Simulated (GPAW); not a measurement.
Computed results, one entry a study.

## honeycomb SnTe monolayer: simulated STM images

The cell holds 2 atoms: 1 Te and 1 Sn. Its edges and angles: a = 4.175 Å, b = 4.175 Å, c = 15.686 Å, α = 90.0°, β = 90.0°, γ = 120.0°. Vacuum lies along c.

```
Te Sn
1.0
     4.17527    0.00000    0.00000
    -2.08763    3.61589    0.00000
     0.00000    0.00000   15.68560
Te Sn
1 1
Direct
  0.66667 0.33333 0.44627
  0.33333 0.66666 0.55373
```

- method: GPAW, PAW setups; slab in vacuum (and 1 further level or step)
- program: GPAW 26.7.0
- settings of one run: mode pw, cutoff 400 eV, PBE, k mesh (9, 9), fermi-dirac smearing, smearing width 0.05 eV, nbands 200, dipole on, probe 4.8 Å, height 4 Å, vac 7 Å, STM (-0.5, 0.5) V
- cost: 3 runs, 2.1 min in all on 1 thread of Arm Neoverse V2, shared host (the runs of this entry)
- notes: The levels nearest the Fermi level on the mesh lie 1.90 eV apart, so the slab is gapped there: the smearing puts the Fermi level inside the gap, and from either face the ionisation energy is the work function plus 0.94 eV. Both are Kohn-Sham levels on the mesh, and semilocal gaps are too small, so the affinity tends to come out too large and the ionisation energy too small. The relaxation of atoms and cell ran in a fully periodic cell without the dipole layer, so the atoms of this polar layer felt a small spurious field. The layer’s cell and atoms come from the relaxation; spin-orbit coupling and temperature are left out.
- work function, upper and lower face (Fermi level placed in the gap by the smearing): 4.092 and 4.626 eV
- ionisation energy from the upper face (highest filled level on the mesh): 5.03 eV
- electron affinity from the upper face (lowest empty Kohn-Sham level on the mesh): 3.13 eV
- dipole along the normal: 0.0444 e Å

With plane waves and PBE the ionisation energy from the upper face is 5.03 eV and the Kohn-Sham electron affinity 3.13 eV. The two faces differ by 0.53 eV, the step that the slab's dipole makes (e p/(ε0 A) gives 0.53 eV), so the dipole layer is needed.

[Logs are printed without paths, hosts, clocks, repeated set-up lines and the standing remarks that a program may print on its own settings, such as how far it seeks lower states.]

[Hosts, paths, dates, database ids (printed as entryN), source tags and the programs' standing remarks are cut or masked in the printed files.]
